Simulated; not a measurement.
**KZnF3 (001), ZnF2 faces on Cr(100): work function and capacitance**

Wanted: Δφ, ε and EOT of KZnF3 (001), ZnF2 faces on Cr(100).

Program: an electronic-structure code. Level of theory: plane-wave DFT, PBE-D3(BJ), built-in PAW. Results are calculated unless marked as measured.

**1. Set-up**

The cell holds 10 atoms: 10 Cr. Cell: a = 4.050 Å, b = 4.050 Å, c = 23.786 Å, α = 90.0°, β = 90.0°, γ = 90.0°. Vacuum lies along c.

**2. The bare metal**

The metal alone, strained to the film's lattice, gives the work function from which the change is counted. The dipole correction removes the false field that a one-sided slab makes across the periodic vacuum, so each face gets a flat vacuum level of its own.

Input file input.yaml:

```yaml
crystal:
  lattice:
    - [4.05, 0.0, 0.0]
    - [0.0, 4.05, 0.0]
    - [0.0, 0.0, 23.786080257]
  atoms:
    - { symbol: Cr, position: [0.0, 0.0, 0.3783725567] }
    - { symbol: Cr, position: [0.5, 0.5, 0.3783725567] }
    - { symbol: Cr, position: [0.0, 0.5, 0.4391862783] }
    - { symbol: Cr, position: [0.5, 0.0, 0.4391862783] }
    - { symbol: Cr, position: [0.0, 0.0, 0.5] }
    - { symbol: Cr, position: [0.5, 0.5, 0.5] }
    - { symbol: Cr, position: [0.0, 0.5, 0.5608137217] }
    - { symbol: Cr, position: [0.5, 0.0, 0.5608137217] }
    - { symbol: Cr, position: [0.0, 0.0, 0.6216274433] }
    - { symbol: Cr, position: [0.5, 0.5, 0.6216274433] }
kpoints:
  mp_grid: { grid: [8, 8, 1] }
hamiltonian:
  xc: pbe
  dispersion: d3bj
scf:
  occupations: { method: fermi_dirac, width: 0.1 }
  convergence: { dr2_threshold: 1.0e-09 }
efield:
  axis: 3
  dipole_correction: true
  ramp_position: 0.97
  ramp_width: 0.06
relax:
  f_tol: 0.01
  max_steps: 90
  constraints: [{ sites: [0, 1, 2, 3] }]
output:
  write_potential: true
  write_density: true
  volumetric_format: npy
```

Started as:

```console
dft run input.yaml --threads 4 --pin off --max-ram 12288MiB --backend cpu --events-out ev --progress --plain --runs-dir out
```

Numbers of over 12 decimals in the logs are rounded to 6 here.

What it wrote:

```text
Engine: dft, aarch64-unknown-linux-gnu
Pseudopotentials: kind: paw
Pseudopotential: Cr, paw, valence charge 14, recommended cutoff 420 eV (normal), Cr.paw
Functional definition: PBE
  parameter kappa = 0.804
  parameter beta = 0.066725
  exchange = pbe_x(kappa = kappa, mu = beta*pi^2/3)
  correlation = pbe_c(beta = beta)
Crystal: 10 atoms, lattice volume = 390.151 Å³
Basis set: ecut = 420 eV, 7663 PW (Γ), exchange–correlation on 60×60×320 points (8 copies of the dense FFT grid, shifted against one another)
Bands: 84, of which v1, the nominal top of the filled ones, is band 70 counted from 1 (69 counted from 0)
Symmetry: 16 space group operations
k-points: 15 of 64
Non-local potential: Cr, projectors of the file, l = 0: 3, l = 1: 2, l = 2: 3, l = 3: 1
PAW form: soft (Blöchl's): semilocal exchange-correlation on the pseudo side does not see the compensation charge
PAW one-centre angular grid: Cr, 590 points (default); XC on 64 Gauss nodes
Initial density: superposition of atomic densities (neutral atoms: chi_scale 0, normalization atom), corrected by the library's trained network
Initial wavefunctions: pseudopotential atomic-orbital guess
Functional: x = pbe(κ = 0.804, μ = 0.219515), c = pbe(β = 0.066725)
SCF iter   1: F=—  HF=-33772.839465 eV  |F-HF|=—  |Δ(HF+E_count)|=         —  Δρ=1.27e-2  dr2=1.59e0  ethr=1.77e-3  p=0.000 e·Å  D=3.26e-14 V/Å  ΔV_dip=-0.00 eV  dr2_dipole=2.26e-7  V_vac-E_F(+/−)=3.86/3.86 eV  ⟨swp⟩=8.5  Hψ=5218  notcnv=0
efield: sawtooth ramp at fractional position 0.9700 (set: `efield.ramp_position`, or a place that a band, a saddle search or an elastic batch's reference lends), width 0.0600; the density the first Hamiltonian is built on has a dipole p = 0.000 e·Å; the dipole correction subtracts the counter field D = 3.26e-14 V/Å, which shifts the + side's vacuum level by -0.00 eV against the − side's; the planar-averaged density in the ramp window peaks in size at 8.7e-6 e/Å³
preconditioner: auto → LDOS  [metal: Δε(μ)=0.012 eV  Ē_g=2.776 eV  σ=0.100 eV  W_gap=0.03  n_scr=88 (ndim 8)  ℏωp=14.6 eV  f_vac=0.609  D(μ)=17.14/eV (n_scr^D=140)  β→1.0]
SCF iter   2: F=—  HF=-33772.831745 eV  |F-HF|=—  |Δ(HF+E_count)|=   7.72e-3  Δρ=1.13e-2  dr2=5.37e-1  ethr=1.14e-3  p=-0.000 e·Å  D=-3.73e-6 V/Å  ΔV_dip=0.00 eV  dr2_dipole=4.58e-7  V_vac-E_F(+/−)=4.00/4.00 eV  ⟨swp⟩=2.4  Hψ=1717  notcnv=0
SCF iter   3: F=—  HF=-33772.790611 eV  |F-HF|=—  |Δ(HF+E_count)|=   4.11e-2  Δρ=5.22e-3  dr2=1.31e-1  ethr=3.83e-4  p=-0.000 e·Å  D=-1.59e-6 V/Å  ΔV_dip=0.00 eV  dr2_dipole=7.82e-8  V_vac-E_F(+/−)=4.01/4.01 eV  ⟨swp⟩=2.3  Hψ=1980  notcnv=0
SCF iter   4: F=—  HF=-33772.784189 eV  |F-HF|=—  |Δ(HF+E_count)|=   6.42e-3  Δρ=1.02e-3  dr2=9.29e-3  ethr=9.33e-5  p=-0.000 e·Å  D=-6.04e-7 V/Å  ΔV_dip=0.00 eV  dr2_dipole=9.36e-9  V_vac-E_F(+/−)=4.03/4.03 eV  ⟨swp⟩=2.1  Hψ=1701  notcnv=0
SCF iter   5: F=—  HF=-33772.783678 eV  |F-HF|=—  |Δ(HF+E_count)|=   5.11e-4  Δρ=3.02e-4  dr2=8.64e-4  ethr=6.64e-6  p=-0.000 e·Å  D=-5.87e-7 V/Å  ΔV_dip=0.00 eV  dr2_dipole=3.69e-9  V_vac-E_F(+/−)=4.05/4.05 eV  ⟨swp⟩=2.1  Hψ=1702  notcnv=0
SCF iter   6: F=—  HF=-33772.783702 eV  |F-HF|=—  |Δ(HF+E_count)|=   2.31e-5  Δρ=2.63e-4  dr2=4.36e-4  ethr=6.17e-7  p=-0.000 e·Å  D=-2.10e-7 V/Å  ΔV_dip=0.00 eV  dr2_dipole=1.11e-9  V_vac-E_F(+/−)=4.08/4.08 eV  ⟨swp⟩=2.3  Hψ=1837  notcnv=0
SCF iter   7: F=—  HF=-33772.783652 eV  |F-HF|=—  |Δ(HF+E_count)|=   4.92e-5  Δρ=1.15e-4  dr2=7.05e-5  ethr=3.11e-7  p=0.000 e·Å  D=1.38e-7 V/Å  ΔV_dip=-0.00 eV  dr2_dipole=6.43e-10  V_vac-E_F(+/−)=4.09/4.09 eV  ⟨swp⟩=2.0  Hψ=1736  notcnv=0
SCF iter   8: F=—  HF=-33772.783467 eV  |F-HF|=—  |Δ(HF+E_count)|=   1.85e-4  Δρ=4.84e-5  dr2=8.74e-6  ethr=5.03e-8  p=0.000 e·Å  D=1.20e-7 V/Å  ΔV_dip=-0.00 eV  dr2_dipole=1.49e-10  V_vac-E_F(+/−)=4.10/4.10 eV  ⟨swp⟩=2.5  Hψ=1724  notcnv=0
SCF iter   9: F=—  HF=-33772.783757 eV  |F-HF|=—  |Δ(HF+E_count)|=   2.89e-4  Δρ=1.13e-5  dr2=5.10e-7  ethr=6.24e-9  p=0.000 e·Å  D=9.74e-8 V/Å  ΔV_dip=-0.00 eV  dr2_dipole=4.98e-10  V_vac-E_F(+/−)=4.10/4.10 eV  ⟨swp⟩=3.1  Hψ=2428  notcnv=0
SCF iter  10: F=—  HF=-33772.783757 eV  |F-HF|=—  |Δ(HF+E_count)|=   1.34e-7  Δρ=5.62e-6  dr2=1.76e-7  ethr=3.64e-10  p=0.000 e·Å  D=2.55e-8 V/Å  ΔV_dip=-0.00 eV  dr2_dipole=1.13e-10  V_vac-E_F(+/−)=4.10/4.10 eV  ⟨swp⟩=3.1  Hψ=2307  notcnv=0
SCF iter  11: F=—  HF=-33772.783757 eV  |F-HF|=—  |Δ(HF+E_count)|=   2.46e-7  Δρ=1.94e-6  dr2=1.92e-8  ethr=1.26e-10  p=-0.000 e·Å  D=-2.70e-10 V/Å  ΔV_dip=0.00 eV  dr2_dipole=7.26e-14  V_vac-E_F(+/−)=4.10/4.10 eV  ⟨swp⟩=2.5  Hψ=1833  notcnv=0
SCF iter  12: F=—  HF=-33772.783757 eV  |F-HF|=—  |Δ(HF+E_count)|=   1.24e-8  Δρ=9.27e-7  dr2=4.00e-9  ethr=1.37e-11  p=-0.000 e·Å  D=-1.01e-8 V/Å  ΔV_dip=0.00 eV  dr2_dipole=1.76e-12  V_vac-E_F(+/−)=4.10/4.10 eV  ⟨swp⟩=2.9  Hψ=2226  notcnv=0
SCF iter  13: F=-33772.783757 eV  HF=-33772.783757 eV  |F-HF|=1.53e-10  |Δ(HF+E_count)|=   1.89e-9  Δρ=3.33e-7  dr2=6.11e-10  ethr=1.00e-12  p=-0.000 e·Å  D=-4.60e-9 V/Å  ΔV_dip=0.00 eV  dr2_dipole=2.22e-13  V_vac-E_F(+/−)=4.10/4.10 eV  ⟨swp⟩=8.9  Hψ=7430  notcnv=0
SCF 1 converged in 13 iterations: F = -33772.783757 eV  dr2 = 6.11e-10
  greatest PAW one-centre occupation: 1.000 electrons in one spin orbital (limit 2), on the Cr atom at site 7 (counted from 0), in its partial waves of l = 0
relax step   1: F+E_penalty+E_count = -33772.78375691 eV  Δ(F+E_penalty+E_count) = +0.000e0 eV  max|allowed force component| = 1.486e0 eV/Å  Δτ_max = 0.0000 Å  (13 SCF iters, accepted)
Initial density: handed on by an earlier stage of this run
Initial wavefunctions: those handed on with the density
SCF iter   1: F=—  HF=-33773.537041 eV  |F-HF|=—  |Δ(HF+E_count)|=         —  Δρ=3.95e-2  dr2=2.18e1  ethr=3.10e-3  p=-0.000 e·Å  D=-3.58e-7 V/Å  ΔV_dip=0.00 eV  dr2_dipole=4.41e0  V_vac-E_F(+/−)=4.06/4.06 eV  ⟨swp⟩=4.3  Hψ=3204  notcnv=0
efield: sawtooth ramp at fractional position 0.9700 (set: `efield.ramp_position`, or a place that a band, a saddle search or an elastic batch's reference lends), width 0.0600; the density the first Hamiltonian is built on has a dipole p = -0.000 e·Å; the dipole correction subtracts the counter field D = -3.58e-7 V/Å, which shifts the + side's vacuum level by +0.00 eV against the − side's; the planar-averaged density in the ramp window peaks in size at 5.3e-6 e/Å³
preconditioner: auto → LDOS  [metal: Δε(μ)=0.003 eV  Ē_g=2.933 eV  σ=0.100 eV  W_gap=0.01  n_scr=88 (ndim 8)  ℏωp=14.6 eV  f_vac=0.616  D(μ)=17.76/eV (n_scr^D=156)  β→1.0]
[...]
relax step   3: F+E_penalty+E_count = -33773.18074007 eV  Δ(F+E_penalty+E_count) = -7.940e-2 eV  max|allowed force component| = 3.214e-1 eV/Å  Δτ_max = 0.0875 Å  (13 SCF iters, accepted)
[...]
relax step   4: F+E_penalty+E_count = -33773.18451129 eV  Δ(F+E_penalty+E_count) = -3.771e-3 eV  max|allowed force component| = 1.426e-1 eV/Å  Δτ_max = 0.0327 Å  (13 SCF iters, accepted)
[...]
relax step   5: F+E_penalty+E_count = -33773.18912008 eV  Δ(F+E_penalty+E_count) = -4.609e-3 eV  max|allowed force component| = 1.377e-2 eV/Å  Δτ_max = 0.0242 Å  (13 SCF iters, accepted)
SCF iter   1: F=—  HF=-33773.189243 eV  |F-HF|=—  |Δ(HF+E_count)|=         —  Δρ=7.42e-4  dr2=1.04e-2  ethr=7.04e-5  p=0.008 e·Å  D=3.55e-3 V/Å  ΔV_dip=-0.08 eV  dr2_dipole=2.44e-3  V_vac-E_F(+/−)=4.04/4.13 eV  ⟨swp⟩=1.1  Hψ=1577  notcnv=0
efield: sawtooth ramp at fractional position 0.9700 (set: `efield.ramp_position`, or a place that a band, a saddle search or an elastic batch's reference lends), width 0.0600; the density the first Hamiltonian is built on has a dipole p = 0.008 e·Å; the dipole correction subtracts the counter field D = 3.55e-3 V/Å, which shifts the + side's vacuum level by -0.08 eV against the − side's; the planar-averaged density in the ramp window peaks in size at 4.9e-6 e/Å³
preconditioner: auto → LDOS  [metal: Δε(μ)=0.009 eV  Ē_g=2.941 eV  σ=0.100 eV  W_gap=0.02  n_scr=88 (ndim 8)  ℏωp=14.6 eV  f_vac=0.619  D(μ)=16.71/eV (n_scr^D=140)  β→1.0]
SCF iter   2: F=—  HF=-33773.189127 eV  |F-HF|=—  |Δ(HF+E_count)|=   1.16e-4  Δρ=4.10e-4  dr2=9.59e-4  ethr=7.40e-6  p=0.007 e·Å  D=3.48e-3 V/Å  ΔV_dip=-0.08 eV  dr2_dipole=5.27e-5  V_vac-E_F(+/−)=4.04/4.13 eV  ⟨swp⟩=1.0  Hψ=1455  notcnv=0
SCF iter   3: F=—  HF=-33773.189172 eV  |F-HF|=—  |Δ(HF+E_count)|=   4.56e-5  Δρ=6.14e-4  dr2=1.79e-3  ethr=6.85e-7  p=0.007 e·Å  D=3.47e-3 V/Å  ΔV_dip=-0.08 eV  dr2_dipole=5.43e-6  V_vac-E_F(+/−)=4.05/4.13 eV  ⟨swp⟩=2.2  Hψ=1857  notcnv=0
SCF iter   4: F=—  HF=-33773.189105 eV  |F-HF|=—  |Δ(HF+E_count)|=   6.69e-5  Δρ=1.47e-4  dr2=1.08e-4  ethr=6.85e-7  p=0.008 e·Å  D=3.49e-3 V/Å  ΔV_dip=-0.08 eV  dr2_dipole=2.99e-6  V_vac-E_F(+/−)=4.04/4.13 eV  ⟨swp⟩=2.0  Hψ=1657  notcnv=0
SCF iter   5: F=—  HF=-33773.189086 eV  |F-HF|=—  |Δ(HF+E_count)|=   1.91e-5  Δρ=1.16e-5  dr2=8.15e-7  ethr=7.69e-8  p=0.008 e·Å  D=3.50e-3 V/Å  ΔV_dip=-0.08 eV  dr2_dipole=1.87e-7  V_vac-E_F(+/−)=4.04/4.13 eV  ⟨swp⟩=2.2  Hψ=1769  notcnv=0
SCF iter   6: F=—  HF=-33773.189162 eV  |F-HF|=—  |Δ(HF+E_count)|=   7.58e-5  Δρ=7.83e-6  dr2=3.45e-7  ethr=5.82e-10  p=0.008 e·Å  D=3.51e-3 V/Å  ΔV_dip=-0.08 eV  dr2_dipole=6.77e-9  V_vac-E_F(+/−)=4.04/4.13 eV  ⟨swp⟩=3.0  Hψ=2359  notcnv=0
SCF iter   7: F=—  HF=-33773.189162 eV  |F-HF|=—  |Δ(HF+E_count)|=   2.10e-7  Δρ=2.63e-6  dr2=4.36e-8  ethr=2.47e-10  p=0.008 e·Å  D=3.52e-3 V/Å  ΔV_dip=-0.08 eV  dr2_dipole=6.48e-10  V_vac-E_F(+/−)=4.04/4.13 eV  ⟨swp⟩=1.7  Hψ=1477  notcnv=0
SCF iter   8: F=—  HF=-33773.189162 eV  |F-HF|=—  |Δ(HF+E_count)|=   4.18e-8  Δρ=1.32e-6  dr2=9.46e-9  ethr=3.11e-11  p=0.008 e·Å  D=3.53e-3 V/Å  ΔV_dip=-0.08 eV  dr2_dipole=7.02e-10  V_vac-E_F(+/−)=4.04/4.13 eV  ⟨swp⟩=3.1  Hψ=2559  notcnv=0
SCF iter   9: F=—  HF=-33773.189162 eV  |F-HF|=—  |Δ(HF+E_count)|=   1.39e-9  Δρ=4.82e-7  dr2=1.20e-9  ethr=6.76e-12  p=0.008 e·Å  D=3.53e-3 V/Å  ΔV_dip=-0.08 eV  dr2_dipole=3.61e-11  V_vac-E_F(+/−)=4.04/4.13 eV  ⟨swp⟩=3.0  Hψ=2160  notcnv=0
SCF iter  10: F=-33773.189162 eV  HF=-33773.189162 eV  |F-HF|=1.31e-10  |Δ(HF+E_count)|=   1.20e-9  Δρ=1.50e-7  dr2=2.43e-10  ethr=1.00e-12  p=0.008 e·Å  D=3.54e-3 V/Å  ΔV_dip=-0.08 eV  dr2_dipole=9.56e-11  V_vac-E_F(+/−)=4.04/4.13 eV  ⟨swp⟩=8.6  Hψ=7183  notcnv=0
SCF 6 converged in 10 iterations: F = -33773.189162 eV  dr2 = 2.43e-10
relax step   6: F+E_penalty+E_count = -33773.18916224 eV  Δ(F+E_penalty+E_count) = -4.215e-5 eV  max|allowed force component| = 6.756e-4 eV/Å  Δτ_max = 0.0024 Å  (10 SCF iters, accepted)
NSCF: frozen V_eff on 15 k-points
the band table was solved once a step of the walk had ended and its energy, with any forces and stress, was formed, with the checks that follow a solve (5531 applications of the Hamiltonian). They found nothing against the state; the energy, forces and stress were not computed again (output.eigenvalues in the input reference)
WARN: The output density's exchange-correlation potential varies sharply where the density is thin. Do not read a vacuum level from v_tot or v_xc, or from such a field of the output density. On a cell that repeats whose density bears no net charge and no dipole along the vacuum's axis use v_es (v_loc + v_h of the components); under efield.dipole_correction with no amplitude use v_es + v_field, which holds any externa [...]
SCF converged after 10 iterations
Free energy (F): -33773.189162 eV
Harris-Foulkes:  -33773.189162 eV  (|F-HF|=1.31e-10)
Internal energy: -33772.654555 eV  (E = F + TS)
E sigma→0 (E₀):  -33772.921859 eV
Entropy (-TS):   -0.534607 eV (-53.461 meV/atom)
Fermi energy:    3.003901 eV
Dipole field:    D = 0.003546 V/Å  (p = 0.007646 e·Å, saw-weighted, corrected)
Work function:   Φ+ = 4.0435 eV   Φ− = 4.1278 eV
Levels:          The Fermi level and band energies are counted from a zero that moves with the ramp; work functions are not
--- Per-component energies (eV) ---
  E_band       = -3714.942690
  E_kinetic    = 3426.010088
  E_local      = -228535.778465  (includes V_loc(G=0)·N_el)
  E_nonlocal   = 796.691450
  E_hartree    = 112388.858412
  E_xc         = -1391.134187
  E_vxc        = -1774.008006  (∫ρ·V_xc dr)
  E_paw        = -11955.824564  (= ΣΔE_a)
  E_vpaw       = -2405.618478  (= ΣTr[D̂ρ^β])
  E_aug_tail   = 0.003538  (compensation charges beyond the density's cutoff)
  E_efield     = 0.000014  (sawtooth field / dipole correction)
  E_vefield    = 0.041868  (∫n·V_field dr)
  E_ewald      = 91501.885077
  E_disp       = -3.365918  (pairwise vdW)
  E_smearing   = -0.534607  (= −TS)
  E_closure    = 0.000000  (closes the sum)
  Σ components = -33773.189162   (vs F -33773.189162, Δ=0.00e0)
--- Forces (eV/Å), atoms counted from 1 ---
  atom   1  Cr    -0.00000000     0.00000000     1.06452975
  atom   2  Cr    -0.00000000     0.00000000     1.06452975
  atom   3  Cr     0.00000000    -0.00000000    -1.06352742
  atom   4  Cr     0.00000000     0.00000000    -1.06352742
  atom   5  Cr     0.00000000     0.00000000    -0.00022256
  atom   6  Cr     0.00000000     0.00000000    -0.00022256
  atom   7  Cr    -0.00000000     0.00000000    -0.00011196
  atom   8  Cr    -0.00000000     0.00000000    -0.00011196
  atom   9  Cr     0.00000000     0.00000000    -0.00067564
  atom  10  Cr    -0.00000000     0.00000000    -0.00067564
  max |Σ_I F_I| component: 1.57e-5 eV/Å
--- Band table (eV; the first three rows and the last of 15) ---
  k-point 0: bands = [... 66 lower, 2.7991, 2.8010, 2.8407, 2.9399, 2.9399, 3.1068, 3.8941, 3.9153, ... 10 higher]
  k-point 1: bands = [... 66 lower, 2.6051, 2.7874, 2.8514, 2.9399, 3.3253, 3.3385, 3.5983, 3.7513, ... 10 higher]
  k-point 2: bands = [... 66 lower, 2.6246, 2.8007, 2.8228, 3.1536, 3.2851, 3.3607, 3.4299, 3.4574, ... 10 higher]
  k-point 14: bands = [... 66 lower, 2.7670, 2.7670, 2.9298, 2.9298, 3.3069, 3.3069, 3.6547, 3.6547, ... 10 higher]
--- Relaxed structure (6 steps of the walk, 6 accepted, 0 SCFs on fresh bases) ---
  F+E_penalty+E_count = -33773.18916224 eV   max|allowed force component| = 6.756e-4 eV/Å
  atoms:
    - { symbol: Cr, position: [0.0, 0.0, 0.378373] }
    - { symbol: Cr, position: [0.5, 0.5, 0.378373] }
    - { symbol: Cr, position: [0.0, 0.5, 0.4391862783] }
    - { symbol: Cr, position: [0.5, 0.0, 0.4391862783] }
    - { symbol: Cr, position: [0, 0, 0.496161] }
    - { symbol: Cr, position: [0.5, 0.5, 0.496161] }
    - { symbol: Cr, position: [0, 0.5, 0.558560] }
    - { symbol: Cr, position: [0.5, 0, 0.558560] }
    - { symbol: Cr, position: [0, 0, 0.610004] }
    - { symbol: Cr, position: [0.5, 0.5, 0.610004] }
```

Wall time 94 s (4 threads of Arm Neoverse V1, shared host); peak memory 1.1 GiB.

This run has no spin polarisation, although Cr can carry a moment.

Step by step:

| step | energy less that of the first step (eV) | largest force component (eV/Å) |
| --- | --- | --- |
| 1 | 0.0000 | 1.4857 |
| 2 | -0.3176 | 0.7780 |
| 3 | -0.3970 | 0.3214 |
| 4 | -0.4008 | 0.1426 |
| 5 | -0.4054 | 0.0138 |
| 6 | -0.4054 | 0.0007 |

The run keeps the 16 symmetry operations that it works with, so distortions that break them were not tested.

The atoms that moved most (Å):

| atom | dx | dy | dz | length |
| --- | --- | --- | --- | --- |
| Cr9 | 0.000 | 0.000 | -0.276 | 0.276 |
| Cr10 | 0.000 | 0.000 | -0.276 | 0.276 |
| Cr5 | 0.000 | 0.000 | -0.091 | 0.091 |
| Cr6 | 0.000 | 0.000 | -0.091 | 0.091 |
| Cr7 | 0.000 | 0.000 | -0.054 | 0.054 |
| Cr8 | 0.000 | 0.000 | -0.054 | 0.054 |

The relaxed structure:

```cif
data_structure
_symmetry_space_group_name_H-M 'P 1'
_symmetry_Int_Tables_number 1
_cell_length_a 4.0500
_cell_length_b 4.0500
_cell_length_c 23.7861
_cell_angle_alpha 90.000
_cell_angle_beta 90.000
_cell_angle_gamma 90.000
_cell_volume 390.15
loop_
_atom_site_label
_atom_site_type_symbol
_atom_site_fract_x
_atom_site_fract_y
_atom_site_fract_z
_atom_site_occupancy
Cr1 Cr 0.00000 0.00000 0.37837 1
Cr2 Cr 0.50000 0.50000 0.37837 1
Cr3 Cr 0.00000 0.50000 0.43919 1
Cr4 Cr 0.50000 0.00000 0.43919 1
Cr5 Cr 0.00000 0.00000 0.49616 1
Cr6 Cr 0.50000 0.50000 0.49616 1
Cr7 Cr 0.00000 0.50000 0.55856 1
Cr8 Cr 0.50000 0.00000 0.55856 1
Cr9 Cr 0.00000 0.00000 0.61000 1
Cr10 Cr 0.50000 0.50000 0.61000 1
```

This step gave:

```
energy at zero smearing        : -33772.9219 eV
work function, upper face      : 4.043 eV
work function, lower face      : 4.128 eV
dipole along the normal        : 0.007646 e·Å
step between the vacuum levels : -0.08432 eV
```

Running mean over 1.447 and then 4.05 Å of the planar mean; the ramp of the sawtooth is left out. Electron's electrostatic potential energy less the Fermi level against z:

z (Å), electron's electrostatic potential energy less the Fermi level (eV) and a bar from the least value:
```
        3        4.1 ##############################
        4        4.1 ##############################
        5        4.1 ##############################
        6        3.5 #############################
        7        1.0 ########################
        8       -2.4 #################
        9       -5.9 #########
       10       -9.0 ###
       11      -10.1 #
       12      -10.5 
       13      -10.3 
       14       -8.0 #####
       15       -4.7 ############
       16       -1.0 ###################
       17        2.4 ##########################
       18        3.8 #############################
       19        4.0 ##############################
       20        4.0 ##############################
```

The relaxation took 6 steps and lowered the energy by 0.41 eV; the largest force on the free atoms ends at 6.8e-4 eV/Å.

The work function of the upper face is 4.04 eV.

(Part 1 of 5 ends here.)

[Logs are printed without paths, hosts, clocks, repeated set-up lines and the standing remarks that a program may print on its own settings, such as how far it seeks lower states.]

[Hosts, paths, dates, database ids (printed as entryN), source tags and the programs' standing remarks are cut or masked in the printed files.]

[Maps of the electrostatic potential energy from the program leave out the sawtooth potential of an applied field or a dipole correction, so their vacuum need not be flat; planar profiles and work functions include it.]
